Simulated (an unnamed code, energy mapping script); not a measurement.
# Spin model of MnSe in the rock-salt structure from collinear orders

Wanted: the magnetic order of MnSe in the rock-salt structure, its couplings and an estimate of its ordering temperature, by PBE+U (5.6 eV).

Program: the unnamed code. Level of theory: PBE with U = 5.6 eV on Mn d, ortho-atomic projectors; plane waves, U on orthogonalised atomic orbitals unless named otherwise, collinear spin, no spin–orbit coupling. Results are calculated unless marked as measured.

This is a report of a sequence of runs, with most program output left out.

## Step 1: The structure

It takes space group Fm-3m (No. 225, cubic). The conventional cell has a = 5.481 Å, b = 5.481 Å, c = 5.481 Å, α = 90.00°, β = 90.00°, γ = 90.00°. Nearest to Mn lie 6 Se at 2.74 Å. Nearest to Se lie 6 Mn at 2.74 Å. rocksalt prototype, lattice guessed from radii. Farther neighbours and most contacts between anions are not listed.

Coordinates:

```cif
data_structure
_symmetry_space_group_name_H-M 'P 1'
_symmetry_Int_Tables_number 1
_cell_length_a 3.8758
_cell_length_b 3.8758
_cell_length_c 3.8758
_cell_angle_alpha 60.000
_cell_angle_beta 60.000
_cell_angle_gamma 60.000
_cell_volume 41.17
loop_
_atom_site_label
_atom_site_type_symbol
_atom_site_fract_x
_atom_site_fract_y
_atom_site_fract_z
_atom_site_occupancy
Mn1 Mn 0.00000 0.00000 0.00000 1
Se2 Se 0.50000 0.50000 0.50000 1
```

This cell was built for the study (rocksalt prototype, lattice guessed from radii), not taken from an experiment; the compound need not form in this structure.

The cell was relaxed beforehand in the unnamed code under PBEsol with U = 4 eV on Mn d, ortho-atomic projectors, from parallel moments.

A Hubbard U penalises fractional filling of the shell. It raises the cost of virtual hops to the neighbours, so couplings that rest on such hops usually weaken.

## Step 2: A run to fix the orbital filling

A corrected shell can settle in several orbital fillings. One parallel run, with an occupation width a fifth wider than the orders use, therefore is to supply the occupation matrices. All orders start from them.

File input.yaml:

```yaml
crystal:
  lattice:
    - [0.0, 2.74061602, 2.74061602]
    - [2.74061602, 0.0, 2.74061602]
    - [2.74061602, 2.74061602, 0.0]
  atoms:
    - { symbol: Mn, position: [0.0, 0.0, 0.0], spin: 4.5 }
    - { symbol: Se, position: [0.5, 0.5, 0.5] }
magnetization:
  spin_polarized: true
kpoints:
  mp_grid: { grid: [7, 7, 7] }
hamiltonian:
  xc: pbe
  hubbard:
    sites: [{ species: Mn, l: d, u_eff: 5.6 }]
    projectors: ortho-atomic
scf:
  occupations: { method: fermi_dirac, width: 0.06 }
output:
  eigenvalues: true
```

The run is started by

```bash
$ dft run input.yaml --threads 4 --pin off --max-ram 8192MiB --backend cpu --events-out ev --progress --plain --runs-dir out
```

It took 1.8 s on 4 threads of Arm Neoverse N1, shared host; peak memory 0.32 GiB; 5.9 s of CPU time.

Read from the output:

```
final state                       : ferromagnetic
electrons in the corrected shells : 5.218 e
largest moment                    : 4.625 μB
```

## Step 3: Run 1 (parallel; cell A, 4 atoms)

Each cell gets its own parallel run on the same mesh, so that most of the mesh error cancels in the differences.

File input.yaml:

```yaml
crystal:
  lattice:
    - [0.0, -2.74061602, -2.74061602]
    - [-2.74061602, 0.0, -2.74061602]
    - [2.74061602, 2.74061602, -5.48123204]
  atoms:
    - { symbol: Mn, position: [0.5, 0.5, 0.5], spin: 4.5 }
    - { symbol: Mn, position: [0.0, 0.0, 0.0], spin: 4.5 }
    - { symbol: Se, position: [0.75, 0.75, 0.75] }
    - { symbol: Se, position: [0.25, 0.25, 0.25] }
magnetization:
  spin_polarized: true
kpoints:
  mp_grid: { grid: [7, 7, 7] }
hamiltonian:
  xc: pbe
  hubbard:
    sites:
      - { species: Mn, l: d, u_eff: 5.6 }
      - { site: 0, l: d, u_eff: 5.6, starting_ns: [{ spin: up, occupation_matrix: mn1_major }, { spin: down, occupation_matrix: mn1_minor }] }
      - { site: 1, l: d, u_eff: 5.6, starting_ns: [{ spin: up, occupation_matrix: mn1_major }, { spin: down, occupation_matrix: mn1_minor }] }
    projectors: ortho-atomic
    occupation_matrices:
      mn1_major:
        matrix:
          - [0.995, 0.0, 0.0, 0.0, 0.0]
          - [0.0, 0.999, 0.0, 0.0, 0.0]
          - [0.0, 0.0, 0.999, 0.0, 0.0]
          - [0.0, 0.0, 0.0, 0.995, 0.0]
          - [0.0, 0.0, 0.0, 0.0, 0.999]
      mn1_minor:
        matrix:
          - [0.089, 0.0, 0.0, 0.0, 0.0]
          - [0.0, 0.018, 0.0, 0.0, 0.0]
          - [0.0, 0.0, 0.018, 0.0, 0.0]
          - [0.0, 0.0, 0.0, 0.089, 0.0]
          - [0.0, 0.0, 0.0, 0.0, 0.018]
scf:
  occupations: { method: fermi_dirac, width: 0.05 }
output:
  eigenvalues: true
```

Elapsed: 9.1 s, on 4 threads; peak memory 0.57 GiB; 34 s of CPU time.

Spin moment in the sphere by atom:

| atom | spin moment in the sphere (μB) |
| --- | --- |
| Mn1 | 4.62 |
| Mn2 | 4.62 |
| Se3 | 0.04 |
| Se4 | 0.04 |

The run ends ferromagnetic.

## Step 4: Run 2 (compensated +−; cell A, 4 atoms)

This order reverses 6 of the 12 neighbours at 3.88 Å, 6 of the 6 neighbours at 5.48 Å and 12 of the 24 neighbours at 6.71 Å, counted for an average magnetic atom.

Changes to input.yaml since step 3:

```diff
@@ -7,3 +7,3 @@
     - { symbol: Mn, position: [0.5, 0.5, 0.5], spin: 4.5 }
-    - { symbol: Mn, position: [0.0, 0.0, 0.0], spin: 4.5 }
+    - { symbol: Mn, position: [0.0, 0.0, 0.0], spin: -4.5 }
     - { symbol: Se, position: [0.75, 0.75, 0.75] }
@@ -20,3 +20,3 @@
       - { site: 0, l: d, u_eff: 5.6, starting_ns: [{ spin: up, occupation_matrix: mn1_major }, { spin: down, occupation_matrix: mn1_minor }] }
-      - { site: 1, l: d, u_eff: 5.6, starting_ns: [{ spin: up, occupation_matrix: mn1_major }, { spin: down, occupation_matrix: mn1_minor }] }
+      - { site: 1, l: d, u_eff: 5.6, starting_ns: [{ spin: up, occupation_matrix: mn1_minor }, { spin: down, occupation_matrix: mn1_major }] }
     projectors: ortho-atomic
```

The job ended after 8.9 s (4 threads; peak memory 0.58 GiB; 34 s of CPU time).

Spin moment in the sphere by atom:

| atom | spin moment in the sphere (μB) |
| --- | --- |
| Mn1 | 4.56 |
| Mn2 | -4.56 |
| Se3 | 0.00 |
| Se4 | 0.00 |

The run ends antiferromagnetic, 14.78 meV a magnetic atom below the parallel order of its cell.

## Step 5: Order 3: parallel, cell B of 4 atoms

A new cell needs its own zero of energy.

This run holds the same structure in another cell (c 6.713 → 5.481 Å, α 73.2 → 90.0°, β 73.2 → 90.0°, γ 60.0 → 90.0°).

File input.yaml:

```yaml
crystal:
  lattice:
    - [0.0, -2.74061602, -2.74061602]
    - [0.0, 2.74061602, -2.74061602]
    - [5.48123204, 0.0, 0.0]
  atoms:
    - { symbol: Mn, position: [0.5, 0.5, 0.5], spin: 4.5 }
    - { symbol: Mn, position: [0.0, 0.0, 0.0], spin: 4.5 }
    - { symbol: Se, position: [0.5, 0.5, 0.0] }
    - { symbol: Se, position: [0.0, 0.0, 0.5] }
magnetization:
  spin_polarized: true
kpoints:
  mp_grid: { grid: [6, 6, 4] }
hamiltonian:
  xc: pbe
  hubbard:
    sites:
      - { species: Mn, l: d, u_eff: 5.6 }
      - { site: 0, l: d, u_eff: 5.6, starting_ns: [{ spin: up, occupation_matrix: mn1_major }, { spin: down, occupation_matrix: mn1_minor }] }
      - { site: 1, l: d, u_eff: 5.6, starting_ns: [{ spin: up, occupation_matrix: mn1_major }, { spin: down, occupation_matrix: mn1_minor }] }
    projectors: ortho-atomic
    occupation_matrices:
      mn1_major:
        matrix:
          - [0.995, 0.0, 0.0, 0.0, 0.0]
          - [0.0, 0.999, 0.0, 0.0, 0.0]
          - [0.0, 0.0, 0.999, 0.0, 0.0]
          - [0.0, 0.0, 0.0, 0.995, 0.0]
          - [0.0, 0.0, 0.0, 0.0, 0.999]
      mn1_minor:
        matrix:
          - [0.089, 0.0, 0.0, 0.0, 0.0]
          - [0.0, 0.018, 0.0, 0.0, 0.0]
          - [0.0, 0.0, 0.018, 0.0, 0.0]
          - [0.0, 0.0, 0.0, 0.089, 0.0]
          - [0.0, 0.0, 0.0, 0.0, 0.018]
scf:
  occupations: { method: fermi_dirac, width: 0.05 }
output:
  eigenvalues: true
```

Elapsed: 6.6 s, on 4 threads; peak memory 0.5 GiB.

The run ends ferromagnetic. For each magnetic atom its energy differs from the parallel run of the first cell by 1.45 meV, an error that one common reference would have brought in.

## Step 6: Run 4 (compensated +−; cell B, 4 atoms)

This order reverses 8 of the 12 neighbours at 3.88 Å, 0 of the 6 neighbours at 5.48 Å and 16 of the 24 neighbours at 6.71 Å, counted for an average magnetic atom.

Changes to input.yaml since step 5:

```diff
@@ -7,3 +7,3 @@
     - { symbol: Mn, position: [0.5, 0.5, 0.5], spin: 4.5 }
-    - { symbol: Mn, position: [0.0, 0.0, 0.0], spin: 4.5 }
+    - { symbol: Mn, position: [0.0, 0.0, 0.0], spin: -4.5 }
     - { symbol: Se, position: [0.5, 0.5, 0.0] }
@@ -20,3 +20,3 @@
       - { site: 0, l: d, u_eff: 5.6, starting_ns: [{ spin: up, occupation_matrix: mn1_major }, { spin: down, occupation_matrix: mn1_minor }] }
-      - { site: 1, l: d, u_eff: 5.6, starting_ns: [{ spin: up, occupation_matrix: mn1_major }, { spin: down, occupation_matrix: mn1_minor }] }
+      - { site: 1, l: d, u_eff: 5.6, starting_ns: [{ spin: up, occupation_matrix: mn1_minor }, { spin: down, occupation_matrix: mn1_major }] }
     projectors: ortho-atomic
```

Run time: 6.9 s. Hardware: 4 threads; peak memory 0.52 GiB.

The run ends antiferromagnetic, 4.82 meV a magnetic atom below the parallel order of its cell.

## Step 7: Order 5: parallel, cell C of 6 atoms

The parallel order again, as the reference for this cell.

File input.yaml:

```yaml
crystal:
  lattice:
    - [0.0, 2.74061602, 2.74061602]
    - [0.0, 2.74061602, -2.74061602]
    - [-8.22184806, -2.74061602, 0.0]
  atoms:
    - { symbol: Mn, position: [0.0, 0.0, 0.0], spin: 4.5 }
    - { symbol: Mn, position: [0.333333333, 0.333333333, 0.666666667], spin: 4.5 }
    - { symbol: Mn, position: [0.666666667, 0.666666667, 0.333333333], spin: 4.5 }
    - { symbol: Se, position: [0.833333333, 0.833333333, 0.666666667] }
    - { symbol: Se, position: [0.166666667, 0.166666667, 0.333333333] }
    - { symbol: Se, position: [0.5, 0.5, 0.0] }
magnetization:
  spin_polarized: true
kpoints:
  mp_grid: { grid: [6, 6, 6] }
hamiltonian:
  xc: pbe
  hubbard:
    sites:
      - { species: Mn, l: d, u_eff: 5.6 }
      - { site: 0, l: d, u_eff: 5.6, starting_ns: [{ spin: up, occupation_matrix: mn1_major }, { spin: down, occupation_matrix: mn1_minor }] }
      - { site: 1, l: d, u_eff: 5.6, starting_ns: [{ spin: up, occupation_matrix: mn1_major }, { spin: down, occupation_matrix: mn1_minor }] }
      - { site: 2, l: d, u_eff: 5.6, starting_ns: [{ spin: up, occupation_matrix: mn1_major }, { spin: down, occupation_matrix: mn1_minor }] }
    projectors: ortho-atomic
    occupation_matrices:
      mn1_major:
        matrix:
          - [0.995, 0.0, 0.0, 0.0, 0.0]
          - [0.0, 0.999, 0.0, 0.0, 0.0]
          - [0.0, 0.0, 0.999, 0.0, 0.0]
          - [0.0, 0.0, 0.0, 0.995, 0.0]
          - [0.0, 0.0, 0.0, 0.0, 0.999]
      mn1_minor:
        matrix:
          - [0.089, 0.0, 0.0, 0.0, 0.0]
          - [0.0, 0.018, 0.0, 0.0, 0.0]
          - [0.0, 0.0, 0.018, 0.0, 0.0]
          - [0.0, 0.0, 0.0, 0.089, 0.0]
          - [0.0, 0.0, 0.0, 0.0, 0.018]
scf:
  occupations: { method: fermi_dirac, width: 0.05 }
output:
  eigenvalues: true
```

Elapsed: 17 s, on 4 threads; peak memory 0.74 GiB.

The run ends ferromagnetic. For each magnetic atom its energy differs from the parallel run of the first cell by 1.13 meV, an error that one common reference would have brought in.

## Step 8: Uncompensated ++− start in cell C (6 atoms)

This order reverses 5.33 of the 12 neighbours at 3.88 Å, 1.33 of the 6 neighbours at 5.48 Å and 16 of the 24 neighbours at 6.71 Å, counted for an average magnetic atom.

Changes to input.yaml since step 7:

```diff
@@ -8,3 +8,3 @@
     - { symbol: Mn, position: [0.333333333, 0.333333333, 0.666666667], spin: 4.5 }
-    - { symbol: Mn, position: [0.666666667, 0.666666667, 0.333333333], spin: 4.5 }
+    - { symbol: Mn, position: [0.666666667, 0.666666667, 0.333333333], spin: -4.5 }
     - { symbol: Se, position: [0.833333333, 0.833333333, 0.666666667] }
@@ -23,3 +23,3 @@
       - { site: 1, l: d, u_eff: 5.6, starting_ns: [{ spin: up, occupation_matrix: mn1_major }, { spin: down, occupation_matrix: mn1_minor }] }
-      - { site: 2, l: d, u_eff: 5.6, starting_ns: [{ spin: up, occupation_matrix: mn1_major }, { spin: down, occupation_matrix: mn1_minor }] }
+      - { site: 2, l: d, u_eff: 5.6, starting_ns: [{ spin: up, occupation_matrix: mn1_minor }, { spin: down, occupation_matrix: mn1_major }] }
     projectors: ortho-atomic
```

Wall time 17 s (4 threads); peak memory 0.75 GiB; 67 s of CPU time.

The run ends ferrimagnetic, 9.71 meV a magnetic atom below the parallel order of its cell.

## Step 9: Parallel start in cell D (6 atoms)

This run holds the same structure in another cell (b 3.876 → 5.481 Å, c 8.667 → 6.713 Å, α 102.9 → 114.1°, β 102.9 → 106.8°).

File input.yaml:

```yaml
crystal:
  lattice:
    - [0.0, -2.74061602, -2.74061602]
    - [-5.48123204, 0.0, 0.0]
    - [2.74061602, 5.48123204, -2.74061602]
  atoms:
    - { symbol: Mn, position: [0.666666667, 0.666666667, 0.333333333], spin: 4.5 }
    - { symbol: Mn, position: [0.333333333, 0.333333333, 0.666666667], spin: 4.5 }
    - { symbol: Mn, position: [0.0, 0.0, 0.0], spin: 4.5 }
    - { symbol: Se, position: [0.666666667, 0.166666667, 0.333333333] }
    - { symbol: Se, position: [0.333333333, 0.833333333, 0.666666667] }
    - { symbol: Se, position: [0.0, 0.5, 0.0] }
magnetization:
  spin_polarized: true
kpoints:
  mp_grid: { grid: [6, 6, 6] }
hamiltonian:
  xc: pbe
  hubbard:
    sites:
      - { species: Mn, l: d, u_eff: 5.6 }
      - { site: 0, l: d, u_eff: 5.6, starting_ns: [{ spin: up, occupation_matrix: mn1_major }, { spin: down, occupation_matrix: mn1_minor }] }
      - { site: 1, l: d, u_eff: 5.6, starting_ns: [{ spin: up, occupation_matrix: mn1_major }, { spin: down, occupation_matrix: mn1_minor }] }
      - { site: 2, l: d, u_eff: 5.6, starting_ns: [{ spin: up, occupation_matrix: mn1_major }, { spin: down, occupation_matrix: mn1_minor }] }
    projectors: ortho-atomic
    occupation_matrices:
      mn1_major:
        matrix:
          - [0.995, 0.0, 0.0, 0.0, 0.0]
          - [0.0, 0.999, 0.0, 0.0, 0.0]
          - [0.0, 0.0, 0.999, 0.0, 0.0]
          - [0.0, 0.0, 0.0, 0.995, 0.0]
          - [0.0, 0.0, 0.0, 0.0, 0.999]
      mn1_minor:
        matrix:
          - [0.089, 0.0, 0.0, 0.0, 0.0]
          - [0.0, 0.018, 0.0, 0.0, 0.0]
          - [0.0, 0.0, 0.018, 0.0, 0.0]
          - [0.0, 0.0, 0.0, 0.089, 0.0]
          - [0.0, 0.0, 0.0, 0.0, 0.018]
scf:
  occupations: { method: fermi_dirac, width: 0.05 }
output:
  eigenvalues: true
```

Run time: 25 s. Hardware: 4 threads; peak memory 0.9 GiB; 94 s of CPU time.

The run ends ferromagnetic. For each magnetic atom its energy differs from the parallel run of the first cell by -0.07 meV, an error that one common reference would have brought in.

## Step 10: Run 8 (uncompensated ++−; cell D, 6 atoms)

This order reverses 6.67 of the 12 neighbours at 3.88 Å, 2.67 of the 6 neighbours at 5.48 Å and 8 of the 24 neighbours at 6.71 Å, counted for an average magnetic atom.

Changes to input.yaml since step 9:

```diff
@@ -8,3 +8,3 @@
     - { symbol: Mn, position: [0.333333333, 0.333333333, 0.666666667], spin: 4.5 }
-    - { symbol: Mn, position: [0.0, 0.0, 0.0], spin: 4.5 }
+    - { symbol: Mn, position: [0.0, 0.0, 0.0], spin: -4.5 }
     - { symbol: Se, position: [0.666666667, 0.166666667, 0.333333333] }
@@ -23,3 +23,3 @@
       - { site: 1, l: d, u_eff: 5.6, starting_ns: [{ spin: up, occupation_matrix: mn1_major }, { spin: down, occupation_matrix: mn1_minor }] }
-      - { site: 2, l: d, u_eff: 5.6, starting_ns: [{ spin: up, occupation_matrix: mn1_major }, { spin: down, occupation_matrix: mn1_minor }] }
+      - { site: 2, l: d, u_eff: 5.6, starting_ns: [{ spin: up, occupation_matrix: mn1_minor }, { spin: down, occupation_matrix: mn1_major }] }
     projectors: ortho-atomic
```

Elapsed: 26 s, on 4 threads; peak memory 0.92 GiB; 96 s of CPU time.

The run ends ferrimagnetic, 11.73 meV a magnetic atom below the parallel order of its cell.

## Step 11: Mapping onto a Heisenberg model

Each energy difference is a sum of couplings weighted by the pairs that the order reverses. A few near shells are fitted to the differences by least squares. Energies are those extrapolated to zero occupation width, not the free energies F.

The orders side by side; each is measured from the parallel order in the same cell and on the same mesh:

| order | atoms | energy (meV a magnetic atom) | moments (μB) | moments kept as typed | opposed neighbours at 3.88, 5.48, 6.71 Å |
| --- | --- | --- | --- | --- | --- |
| parallel in cell A | 4 | 0.00 | 4.62 | yes | 0, 0, 0 |
| compensated +− in cell A | 4 | -14.78 | 4.56 | yes | 6, 6, 12 |
| parallel in cell B | 4 | 0.00 | 4.63 | yes | 0, 0, 0 |
| compensated +− in cell B | 4 | -4.82 | 4.61 | yes | 8, 0, 16 |
| parallel in cell C | 6 | 0.00 | 4.62 | yes | 0, 0, 0 |
| uncompensated ++− in cell C | 6 | -9.71 | 4.58 to 4.61 | yes | 5.33, 1.33, 16 |
| parallel in cell D | 6 | 0.00 | 4.63 | yes | 0, 0, 0 |
| uncompensated ++− in cell D | 6 | -11.73 | 4.56 to 4.59 | yes | 6.67, 2.67, 8 |

The Heisenberg fit (each pair counts twice, positive J is ferromagnetic):

| pair | distance (Å) | neighbours | J (meV) |
| --- | --- | --- | --- |
| Mn–Mn | 3.88 | 12 | -0.278 |
| Mn–Mn | 5.48 | 6 | -0.917 |
| Mn–Mn | 6.71 | 24 | -0.0729 |

Adding the shell at 7.75 Å gives -0.11, -0.93, -0.094 and -0.28 meV, an exact solve that tests nothing.

Limits of this fit: it misses the energies by up to 2.0 meV, so no temperature is drawn.

## Step 12: Against another level

The first set of orders, under PBE+U (1.32 eV), took 8.7 min of CPU time summed over its finished orders (seed run apart), these 7.3 min.

| quantity | this set | first set |
| --- | --- | --- |
| J at 3.88 Å, meV | -0.278 | -2.10 |
| J at 5.48 Å, meV | -0.917 | -6.69 |
| J at 6.71 Å, meV | -0.0729 | -0.106 |

The coupling that led in the first set goes from -6.69 to -0.917 meV.

## Step 13: Outcome

```json
{
 "lowest order tried": "compensated +− in cell A",
 "largest fitted value, Mn–Mn at 5.48 Å": "-0.917 meV"
}
```

**Reading.** Of the orders tried, MnSe in the rock-salt structure prefers the order “compensated +− in cell A” under PBE+U (5.6 eV), with 6 of 12 neighbours at 3.88 Å, 6 of 6 neighbours at 5.48 Å and 12 of 24 neighbours at 6.71 Å opposed. The coupling at 5.48 Å is 0.14 times that of the first set, at 0.84 times the CPU time. The largest fitted coupling is the Mn–Mn pair at 5.48 Å, antiferromagnetic at -0.92 meV, across a ligand at about 180°. It also takes up the part of reversed shells that are not fitted, so neither its size nor its rank as a single path is established. The orders also reverse pairs at 7.75 Å, which are not fitted, so the fitted values hold their part too. With 4 differences for 3 couplings the fit misses by 2.0 meV at most, which is not small: farther shells, terms beyond the Heisenberg form or the mesh can cause that. In the fitted orders moments change by up to 1.4 % against the parallel run of the same cell, so their size stays put. The cell was built from a prototype and relaxed; a distortion that needs a larger cell, or another structure that the compound may prefer, is not captured.

[Logs and program files are shortened in this print: banners, set-up blocks, solver, clock and traceback lines can be left out without a mark of their own.]

[Logs are printed without paths, hosts, clocks, repeated set-up lines and the standing remarks that a program may print on its own settings, such as how far it seeks lower states.]

[Hosts, paths, dates, database ids (printed as entryN), source tags and the programs' standing remarks are cut or masked in the printed files.]

[Where a cell is said to come from a database of computed structures, the database is the Materials Project.]
